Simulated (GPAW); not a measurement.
# YI3 monolayer: work function by functional and basis, part 2 of 2

Aim: the work function of both faces of YI3 monolayer, and its spread over functionals and bases. Where a layer proves gapped, the work function hangs on where the smearing puts the Fermi level, and the band edges take its place.

GPAW 26.7.0; GPAW, PAW setups; layer in a repeated cell with vacuum, relaxation of atoms and in-plane cell (the session's first sound run).

So far, upper work function (eV): step 3 (plane waves, PBE) 4.90; step 5 (self-consistent run: xc = "vdW-DF2", GPAW, PAW setups, GPAW) 4.98; step 6 (self-consistent run: xc = "RPBE") 4.84; step 7 (self-consistent run: xc = "LDA") 5.11; step 8 (OptPBE vdW: xc = "optPBE-vdW", GPAW, PAW setups, GPAW) 5.00.

## (9) Real-space grid: mode = "fd"

Level of this step: GPAW, PAW setups; slab in vacuum (GPAW).

A real-space grid is a second complete basis, so it checks the plane-wave result.

Contents of run.py:

```python
import json
import numpy as np
from ase import Atoms
from gpaw import GPAW

slab = Atoms(
    ['I', 'I', 'I', 'Y', 'Y', 'I', 'I', 'I'],
    positions=[
        [4.95142, 0.00000, 9.00000],
        [-2.47571, 4.28806, 9.00000],
        [1.37853, 2.38769, 9.00000],
        [-0.00000, 4.45050, 10.76608],
        [3.85424, 2.22525, 10.76608],
        [2.75707, 0.00000, 12.53216],
        [-1.37853, 2.38769, 12.53216],
        [2.47571, 4.28806, 12.53216]],
    cell=[[7.70849, 0.0, 0.0], [-3.85424, 6.67575, 0.0], [0.0, 0.0, 21.5322]],
    pbc=[True, True, False])

slab.calc = GPAW(mode='fd', h=0.18, xc='PBE', kpts={'size': (6, 6, 1), 'gamma': True},
                 occupations={'name': 'fermi-dirac', 'width': 0.05}, nbands='160%',
                 convergence={'density': 1e-05}, maxiter=200,
                 poissonsolver={'dipolelayer': 'xy'},
                 symmetry={'tolerance': 1e-3}, txt='slab.txt')
result = {}
energy = slab.get_potential_energy()
fermi = slab.calc.get_fermi_level()
v = slab.calc.get_electrostatic_potential().mean((0, 1)) - fermi
n = slab.calc.get_pseudo_density().mean((0, 1))
L = slab.cell[2, 2]
z = np.arange(len(v)) * L / len(v)
low, high = slab.positions[:, 2].min(), slab.positions[:, 2].max()
below, above = np.interp([low - 6.8, high + 6.8], z, v)
slopes = [np.interp(x, z, np.gradient(v, z)) for x in (low - 6.8, high + 6.8)]
eps = np.array([[slab.calc.get_eigenvalues(k, s) for k in range(len(slab.calc.get_ibz_k_points()))]
                for s in range(slab.calc.get_number_of_spins())]) - fermi
top, bottom = eps[eps < 0].max(), eps[eps > 0].min()
dipole = slab.get_dipole_moment()[2]
print(f'energy {energy:.4f} eV, Fermi level {fermi:.4f} eV, dipole {dipole:.5f} e A')
print(f'potential 6.8 A off the faces, from the Fermi level: lower {below:.4f} eV, upper {above:.4f} eV')
print(f'slope of the potential there: lower {slopes[0]:.5f}, upper {slopes[1]:.5f} eV/A')
print(f'nearest levels on the mesh: {top:.4f} and {bottom:.4f} eV')
print('magnetic moment', round(slab.get_magnetic_moment(), 3))
result.update(energy=energy, fermi=fermi, dipole=dipole, below=below, above=above, slopes=slopes, edges=[top, bottom],
              z=z.tolist(), v=v.tolist(), n=n.tolist(), positions=slab.positions.tolist(),
              forces=slab.get_forces(apply_constraint=False).tolist(), moments=slab.get_magnetic_moments().tolist())
json.dump(result, open('result.json', 'w'))
```

The run is started by

```console
> OMP_NUM_THREADS=1 OPENBLAS_NUM_THREADS=1 python run.py
```

Log:

```text
energy -30.0046 eV, Fermi level -4.9342 eV, dipole -0.00147 e A
potential 6.8 A off the faces, from the Fermi level: lower 4.9316 eV, upper 4.9368 eV
slope of the potential there: lower -0.00000, upper 0.00000 eV/A
nearest levels on the mesh: -1.6921 and 1.4549 eV
magnetic moment 0.0
```

The job ended after 8.3 min (1 thread of Arm Neoverse V1, shared host; peak memory 2 GiB).

Numbers from this step:

```
dipole along the normal                    : -0.001474 e·Å
levels nearest the Fermi level on the mesh : -1.692, 1.455 eV from the Fermi level
upper work function                        : 4.937 eV
lower work function                        : 4.932 eV
upper ionisation energy                    : 6.629 eV
```

Electrostatic potential energy of an electron (without an applied field's), less the Fermi level, planar mean against z:

z (Å), electrostatic potential energy of an electron (without an applied field's), less the Fermi level, planar mean (eV) and a bar from the least value:
```
      0.0        4.9 ##############################
      0.5        4.9 ##############################
      1.0        4.9 ##############################
      1.5        4.9 ##############################
      2.0        4.9 ##############################
      2.5        4.9 ##############################
      3.0        4.9 ##############################
      3.5        4.9 ##############################
      4.0        4.9 ##############################
      4.5        4.9 ##############################
      5.0        4.9 ##############################
      5.5        4.9 ##############################
      6.0        4.9 ##############################
      6.5        4.9 ##############################
      7.0        4.8 ##############################
      7.5        4.4 #############################
      8.0        2.6 ##########################
      8.5       -4.0 ##############
      9.0      -12.1 
      9.5       -5.4 ############
     10.0       -1.4 ###################
     10.5       -4.7 #############
     11.0       -5.0 #############
     11.5       -1.4 ###################
     12.0       -4.9 #############
     12.5      -12.1 
     13.0       -4.7 #############
     13.5        2.3 #########################
     14.0        4.3 #############################
     14.5        4.8 ##############################
     15.0        4.9 ##############################
     15.5        4.9 ##############################
     16.0        4.9 ##############################
     16.5        4.9 ##############################
     17.0        4.9 ##############################
     17.5        4.9 ##############################
     18.0        4.9 ##############################
     18.5        4.9 ##############################
     19.0        4.9 ##############################
     19.5        4.9 ##############################
     20.0        4.9 ##############################
     20.5        4.9 ##############################
     21.0        4.9 ##############################
```

The highest filled level lies 1.69 eV under the Fermi level, so the ionisation energy from the upper face is 4.937 + 1.69 = 6.629 eV, against 6.629 eV in the base run.

## (10) Atomic orbitals: mode = "lcao"

Atom-centred orbitals end a few angstrom from the surface, which tests how much the density's tail matters.

Changes to run.py since step 9:

```diff
@@ -19,4 +19,4 @@
 
-slab.calc = GPAW(mode='fd', h=0.18, xc='PBE', kpts={'size': (6, 6, 1), 'gamma': True},
-                 occupations={'name': 'fermi-dirac', 'width': 0.05}, nbands='160%',
+slab.calc = GPAW(mode='lcao', basis='dzp', h=0.18, xc='PBE', kpts={'size': (6, 6, 1), 'gamma': True},
+                 occupations={'name': 'fermi-dirac', 'width': 0.05}, nbands='120%',
                  convergence={'density': 1e-05}, maxiter=200,
```

Log:

```text
energy -28.0849 eV, Fermi level -4.5281 eV, dipole -0.00147 e A
potential 6.8 A off the faces, from the Fermi level: lower 4.5255 eV, upper 4.5307 eV
slope of the potential there: lower 0.00000, upper 0.00000 eV/A
nearest levels on the mesh: -1.8919 and 1.2148 eV
magnetic moment 0.0
```

It took 53 s on 1 thread; peak memory 0.66 GiB.

Numbers from this step:

```
levels nearest the Fermi level on the mesh : -1.892, 1.215 eV from the Fermi level
upper work function                        : 4.531 eV
lower work function                        : 4.526 eV
upper ionisation energy                    : 6.423 eV
```

The highest filled level lies 1.89 eV under the Fermi level, so the ionisation energy from the upper face is 4.531 + 1.89 = 6.423 eV, against 6.629 eV in the base run.

## (11) All levels side by side

Times are for 1 thread of Arm Neoverse V1, shared host. Results by setting:

```tsv
no.	run	upper ionisation energy (eV)	time	memory (GiB)
1	pw	6.629	2.6 min	0.53
2	revPBE	6.565	2.6 min	0.53
3	vdW DF2	6.901	3 min	1.1
4	RPBE	6.573	2.6 min	0.53
5	LDA	6.823	2.5 min	0.52
6	optPBE vdW	6.814	3 min	1.1
7	fd	6.629	8.3 min	2.0
8	lcao	6.423	53 s	0.66
```

## (12) Side by side

Results and costs are gathered.

This step: comparison of work functions, dipole and cost (GPAW 26.7.0).

Ladder, by row:

```tsv
step	code	work function, upper (eV)	work function, lower (eV)	dipole (e Å)	wall time (s)	peak memory (GiB)	threads
pw	GPAW	4.904	4.898	-9.04e-4	153.9	0.53	1
revPBE	GPAW	4.84	4.835	-9.05e-4	154.8	0.53	1
vdW-DF2	GPAW	4.984	4.978	-9.06e-4	181.7	1.15	1
RPBE	GPAW	4.838	4.833	-9.05e-4	154.1	0.53	1
LDA	GPAW	5.108	5.103	-9.01e-4	150.9	0.52	1
optPBE-vdW	GPAW	5.003	4.998	-9.05e-4	181.3	1.15	1
fd	GPAW	4.937	4.932	-0.001474	495.9	2.03	1
lcao	GPAW	4.531	4.526	-0.001474	53.22	0.66	1
```

## (13) A changed run

One more run, with changed settings.

This step: GPAW, PAW setups; slab in vacuum (GPAW 26.7.0).

Changes to run.py since step 10:

```diff
@@ -3,3 +3,4 @@
 from ase import Atoms
-from gpaw import GPAW
+from gpaw import GPAW, PW
+from gpaw.external import ConstantElectricField
 
@@ -19,6 +20,7 @@
 
-slab.calc = GPAW(mode='lcao', basis='dzp', h=0.18, xc='PBE', kpts={'size': (6, 6, 1), 'gamma': True},
-                 occupations={'name': 'fermi-dirac', 'width': 0.05}, nbands='120%',
-                 convergence={'density': 1e-05}, maxiter=200,
+slab.calc = GPAW(mode=PW(400), xc='PBE', kpts={'size': (6, 6, 1), 'gamma': True},
+                 occupations={'name': 'fermi-dirac', 'width': 0.05}, nbands='160%',
+                 convergence={'density': 1e-05}, maxiter=75,
                  poissonsolver={'dipolelayer': 'xy'},
+                 external=ConstantElectricField(3.0, [0, 0, 1]),
                  symmetry={'tolerance': 1e-3}, txt='slab.txt')
```

Log:

```text
energy -40.8657 eV, Fermi level -7.3575 eV, dipole 8.79656 e A
potential 6.8 A off the faces, from the Fermi level: lower 27.8602 eV, upper -1.2562 eV
slope of the potential there: lower -1.85676, upper 0.03013 eV/A
nearest levels on the mesh: -0.0130 and 0.0020 eV
magnetic moment 0.0
```

Wall time 28 min (1 thread); peak memory 0.87 GiB.

The run finished. A setting was moved off its sound value on purpose, so it serves as a test and not as the result.

The fault put into the input: a field far too strong (field = 3.0).

The two runs compared:

```tsv
quantity	this run	sound run	difference
dipole along the normal (e·Å)	8.7966	-9.040e-4	8.80
```

The two runs differ clearly in the dipole along the normal: 8.80 e·Å against -9.0e-4 e·Å.

## (14) Outcome

| Property | Result |
| --- | --- |
| work function, upper and lower face (Fermi level placed in the gap by the smearing) | 4.904 and 4.898 eV |
| ionisation energy from the upper face (highest filled level on the mesh) | 6.63 eV |
| electron affinity from the upper face (lowest empty Kohn-Sham level on the mesh) | 3.48 eV |
| dipole along the normal | -9.0e-4 e Å, near the numerical noise |

What this shows: With plane waves and PBE the ionisation energy from the upper face is 6.63 eV and the Kohn-Sham electron affinity 3.48 eV. The levels nearest the Fermi level on the mesh lie 3.15 eV apart, so the slab is gapped there: the smearing puts the Fermi level inside the gap, and from either face the ionisation energy is the work function plus 1.7 eV. Both are Kohn-Sham levels on the mesh, and semilocal gaps are too small, so the affinity tends to come out too large and the ionisation energy too small. Work functions of a gapped slab move with the place of the Fermi level in the gap; over the runs without a planted fault the highest filled level on the mesh lies 6.42 (lcao) to 6.90 eV (vdW-DF2) under the upper vacuum level. The starting lattice was a guess from atomic radii; the relaxation moved it by -5 %. With elements this heavy, spin-orbit coupling can move band edges by tenths of an eV. The small printed dipole stands for a step of 3.2 meV from the lower to the upper face, and the probes find 5.2 meV; values this small are near the numerical noise of both. The layer's cell and atoms come from the relaxation; spin-orbit coupling and temperature are left out.

[Logs are printed without paths, hosts, clocks, repeated set-up lines and the standing remarks that a program may print on its own settings, such as how far it seeks lower states.]

[Hosts, paths, dates, database ids (printed as entryN), source tags and the programs' standing remarks are cut or masked in the printed files.]
